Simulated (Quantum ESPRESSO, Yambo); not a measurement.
# Gap slopes of SnI2 (1T monolayer) from G0W0 (biaxial strain), part 2 of 2

Aim: the gap of SnI2 (1T monolayer) under biaxial strain, by PBE and G0W0.

Quantum ESPRESSO 7.5 and Yambo 5.3.0; PBE and many-body steps on it, plane waves. Known limits of the many-body steps: not at the basis limit; no spin-orbit coupling; bindings not settled in the k mesh.

So far. Step 7 (G0W0, strain -1 %): The gap on the mesh goes from 2.11 eV to 3.37 eV, a correction of +1.26 eV. Step 8 (Excitons, strain -1 %): The lowest state lies at 2.841 eV, 0.941 eV under the direct gap.

## (9) G0W0, strain -2 %

This step: G0W0 on PBE, plane waves, norm-conserving pseudopotentials.

The cell differs from the one that the last finished run ended in (a 4.533 → 4.487 Å, b 4.533 → 4.487 Å).

gw3.in reads:

```
HF_and_locXC
gw0
dyson
ppa
em1d
rim_cut
rim_w
RandQpts= 3000000
RandGvec= 100 RL
CUTGeo= "slab z"
RandGvecW= 9 RL
EXXRLvcs= 84 Ry
VXCRLvcs= 336 Ry
Chimod= "HARTREE"
% BndsRnXp
 1 | 172 |
%
NGsBlkXp= 735 RL
% LongDrXp
 1 | 1 | 0 |
%
% GbndRnge
 1 | 172 |
%
DysSolver= "n"
ExtendOut
PPAPntXp= 27.21138 eV
% QPkrange
 2 | 2 | 35 | 38 |
 1 | 1 | 35 | 38 |
%
```

The run is started by

```bash
OMP_NUM_THREADS=2 mpirun -n 4 yambo -F gw3.in -J gw3 -C gw3 > gw3.log
```

The program printed:

```text
 Yambo, version 5.3.0

 [02] CORE Variables Setup
 =========================

  [... cell, symmetries and grids as in the set-up ...]

  [02.05] Energies & Occupations
  ==============================

  [X] === General ===
  [X] Electronic Temperature                        :  0.000000  0.000000 [eV K]
  [X] Bosonic    Temperature                        :  0.000000  0.000000 [eV K]
  [X] Finite Temperature mode                       : no
  [X] El. density                                   :  0.25809E+24 [cm-3]
[...]
Sc bands terminator                              : no
  Sx RL components                                 :  24545

  QP @ state[ 1 ] K range                          :  1  2
  QP @ state[ 1 ] b range                          :   35   38
  GF energies kind                                 : Perdew, Burke & Ernzerhof(X)+Perdew, Burke & Ernzerhof(C)
  GF WF`s kind                                     : Perdew, Burke & Ernzerhof(X)+Perdew, Burke & Ernzerhof(C)
  Xs energies kind                                 : Perdew, Burke & Ernzerhof(X)+Perdew, Burke & Ernzerhof(C)
  Xs WF`s kind                                     : Perdew, Burke & Ernzerhof(X)+Perdew, Burke & Ernzerhof(C)

 [14] Game Over & Game summary
```

This step gave:

* G0W0 gap on the points computed: 3.391 eV
* starting gap on the mesh: 2.138 eV
* k of the valence top: 0, 0.1667, 0
* k of the conduction bottom: 0, 0, 0
* least direct G0W0 gap on the computed points: 3.790 eV

The gap on the mesh goes from 2.14 eV to 3.39 eV, a correction of +1.25 eV.

Again on this cell's own states.

## (10) Excitons, strain -2 %

This step: Bethe-Salpeter equation on PBE with a scissors shift, plane waves, norm-conserving pseudopotentials.

bse4.in reads:

```
optics
bss
bse
em1s
dipoles
rim_cut
rim_w
RandQpts= 3000000
RandGvec= 100 RL
CUTGeo= "slab z"
RandGvecW= 9 RL
Chimod= "HARTREE"
BSKmod= "SEX"
BSEmod= "resonant"
BSSmod= "d"
BSENGexx= 30 Ry
BSENGBlk= 4 Ry
% BSEQptR
 1 | 1 |
%
% BSEBands
 31 | 39 |
%
% BEnRange
 0 | 6 | eV
%
% BDmRange
 0.05 | 0.05 | eV
%
BEnSteps= 121
% BLongDir
 1 | 0 | 0 |
%
% BndsRnXs
 1 | 69 |
%
NGsBlkXs= 4 Ry
% LongDrXs
 1 | 1 | 0 |
%
% KfnQP_E
 1.308 | 1.0 | 1.0 |
%
WRbsWF
FFTGvecs= 38 Ry
```

The run is started by

```bash
OMP_NUM_THREADS=2 mpirun -n 4 yambo -F bse4.in -J bse4 -C bse4 > bse4.log
```

The program printed:

```text
 Yambo, version 5.3.0

 [02] CORE Variables Setup
 =========================

  [... cell, symmetries and grids as in the set-up ...]

  [02.05] Energies & Occupations
  ==============================

  [X] === General ===
  [X] Electronic Temperature                        :  0.000000  0.000000 [eV K]
  [X] Bosonic    Temperature                        :  0.000000  0.000000 [eV K]
  [X] Finite Temperature mode                       : no
  [X] El. density                                   :  0.25809E+24 [cm-3]
[...]
< -Wc [G = 5,G`=0] >-0.374174E-4  0.00000 * < -Wc [G = 6,G`=0] > 0.116533E-3  0.00000
     < -Wc [G = 7,G`=0] > 0.116509E-3  0.00000 * < -Wc [G = 8,G`=0] >-0.102575E-4  0.00000
     < -Wc [G = 9,G`=0] >-0.102573E-4  0.00000

    [09.01.05.04] Screened interaction header I/O
    =============================================

    [09.01.05.05] Main kernel loop
    ==============================

    [09.01.05.06] Wave-Function Phases
    ==================================

    [BSE] WF phases found       :  73.54497 [o/o]

   [09.01.06] BSE solver(s) @q1
   ============================

   [09.01.07] Diago Solver @q1
   ===========================

 [12] Game Over & Game summary
```

This step gave:

| Quantity | Value |
| --- | --- |
| transitions in the window | 648 |
| direct gap of the transition levels | 3.790 eV |
| lowest state | 2.855 eV |
| first strong exciton (over a fiftieth of the strongest listed) | 2.924 eV |
| binding of the lowest state below the direct gap | 0.9356 eV |

The lowest state lies at 2.855 eV, 0.936 eV under the direct gap.

## (11) G0W0, strain +2 %

This step: G0W0 on PBE, plane waves, norm-conserving pseudopotentials.

The cell differs from the one that the last finished run ended in (a 4.487 → 4.670 Å, b 4.487 → 4.670 Å).

gw5.in, as its differences from gw3.in of step 9:

```diff
@@ -28,3 +28,3 @@
 % QPkrange
- 2 | 2 | 35 | 38 |
+ 7 | 7 | 35 | 38 |
  1 | 1 | 35 | 38 |
```

The run is started by

```bash
OMP_NUM_THREADS=2 mpirun -n 4 yambo -F gw5.in -J gw5 -C gw5 > gw5.log
```

The program printed:

```text
 Yambo, version 5.3.0

 [02] CORE Variables Setup
 =========================

  [... cell, symmetries and grids as in the set-up ...]

  [02.05] Energies & Occupations
  ==============================

  [X] === General ===
  [X] Electronic Temperature                        :  0.000000  0.000000 [eV K]
  [X] Bosonic    Temperature                        :  0.000000  0.000000 [eV K]
  [X] Finite Temperature mode                       : no
  [X] El. density                                   :  0.23824E+24 [cm-3]
[...]
QP @ state[ 1 ] b range                          :   35   38
  QP @ state[ 2 ] K range                          :   7   7
  QP @ state[ 2 ] b range                          :   35   38
  GF energies kind                                 : Perdew, Burke & Ernzerhof(X)+Perdew, Burke & Ernzerhof(C)
  GF WF`s kind                                     : Perdew, Burke & Ernzerhof(X)+Perdew, Burke & Ernzerhof(C)
  Xs energies kind                                 : Perdew, Burke & Ernzerhof(X)+Perdew, Burke & Ernzerhof(C)
  Xs WF`s kind                                     : Perdew, Burke & Ernzerhof(X)+Perdew, Burke & Ernzerhof(C)

 [14] Game Over & Game summary
```

This step gave:

* G0W0 gap on the points computed: 3.299 eV
* starting gap on the mesh: 1.995 eV
* k of the valence top: 0.3333, 0.3333, 0
* k of the conduction bottom: 0, 0, 0
* least direct G0W0 gap on the computed points: 3.784 eV

The gap on the mesh goes from 1.99 eV to 3.30 eV, a correction of +1.30 eV.

Again on this cell's own states.

## (12) Excitons, strain +2 %

This step: Bethe-Salpeter equation on PBE with a scissors shift, plane waves, norm-conserving pseudopotentials.

bse6.in, as its differences from bse4.in of step 10:

```diff
@@ -34,3 +34,3 @@
 % BndsRnXs
- 1 | 69 |
+ 1 | 71 |
 %
@@ -41,3 +41,3 @@
 % KfnQP_E
- 1.308 | 1.0 | 1.0 |
+ 1.372 | 1.0 | 1.0 |
 %
```

The run is started by

```bash
OMP_NUM_THREADS=2 mpirun -n 4 yambo -F bse6.in -J bse6 -C bse6 > bse6.log
```

The program printed:

```text
 Yambo, version 5.3.0

 [02] CORE Variables Setup
 =========================

  [... cell, symmetries and grids as in the set-up ...]

  [02.05] Energies & Occupations
  ==============================

  [X] === General ===
  [X] Electronic Temperature                        :  0.000000  0.000000 [eV K]
  [X] Bosonic    Temperature                        :  0.000000  0.000000 [eV K]
  [X] Finite Temperature mode                       : no
  [X] El. density                                   :  0.23824E+24 [cm-3]
[...]
< -Wc [G = 9,G`=0] >-0.703074E-5  0.00000 * < -Wc [G = 10,G`=0] >-0.252876E-5  0.00000
     < -Wc [G = 11,G`=0] >-0.254270E-5  0.00000 * < -Wc [G = 12,G`=0] >-0.702217E-5  0.00000
     < -Wc [G = 13,G`=0] >-0.254597E-5  0.00000

    [09.01.05.04] Screened interaction header I/O
    =============================================

    [09.01.05.05] Main kernel loop
    ==============================

    [09.01.05.06] Wave-Function Phases
    ==================================

    [BSE] WF phases found       :  74.33862 [o/o]

   [09.01.06] BSE solver(s) @q1
   ============================

   [09.01.07] Diago Solver @q1
   ===========================

 [12] Game Over & Game summary
```

Numbers from this step:

| Quantity | Value |
| --- | --- |
| transitions in the window | 648 |
| direct gap of the transition levels | 3.784 eV |
| lowest state | 2.822 eV |
| first strong exciton (over a fiftieth of the strongest listed) | 2.947 eV |
| binding of the lowest state below the direct gap | 0.9623 eV |

The lowest state lies at 2.822 eV, 0.962 eV under the direct gap.

## (13) The series

One mesh (6×6×1), Godby-Needs plasmon pole, 172 bands in every cell; biaxial strain per length. Bindings count from the shifted direct gap of the exciton run.

| strain (%) | PBE gap (eV) | G0W0 gap (eV) | least direct G0W0 gap (eV) | G0W0 edges | lowest exciton (eV) | binding (eV) |
| --- | --- | --- | --- | --- | --- | --- |
| -2 | 2.138 | 3.391 | 3.790 | (0.000, 0.167, 0.000) to Γ | 2.855 | 0.936 |
| -1 | 2.108 | 3.370 | 3.783 | (0.000, 0.167, 0.000) to Γ | 2.841 | 0.941 |
| +0 | 2.079 | 3.358 | 3.780 | (0.167, 0.167, 0.000) to Γ | 2.833 | 0.947 |
| +2 | 1.995 | 3.299 | 3.784 | (0.333, 0.333, 0.000) to Γ | 2.822 | 0.962 |

## (14) Results

```
slope under compression      : −30 (PBE) and −16 (G0W0) meV per %
slope under tension          : −42 (PBE) and −29 (G0W0) meV per %
GW settings, unstrained cell : 6×6×1 mesh, 172 bands
known limits                 : not at the basis limit; no spin-orbit coupling
```

In words: On the side of compression the slopes of gap against strain are −30 (PBE) and −16 (G0W0) meV per %. On the side of tension the slopes of gap against strain are −42 (PBE) and −29 (G0W0) meV per %. The G0W0 edges are not at the same points in all cells. The lowest exciton goes from 2.85 eV to 2.82 eV and its binding from 0.94 eV to 0.96 eV, on one mesh that does not settle the binding. Gaps are read on the mesh, so a valley between its points is missed. Bands and cutoff are finite, so the gap is not at the basis limit. The miss can reach some tenths of an eV and take either sign; the mesh is an error of its own. In the G0W0 run levels were corrected at 2 k points alone, so a gap called «on the mesh» is the least over those, and an edge elsewhere would be missed. The many-body steps are scalar-relativistic: spin-orbit coupling is not in them.

[Paths, hosts, dates, memory and timing lines, banners, echoed tables and standing remarks are left out of the program output.]

[Logs are printed without paths, hosts, clocks, repeated set-up lines and the standing remarks that a program may print on its own settings, such as how far it seeks lower states.]

[Runs of the session that timed out or met a known fault of the program may be left out.]

[Hosts, paths, dates, database ids (printed as entryN), source tags and the programs' standing remarks are cut or masked in the printed files.]
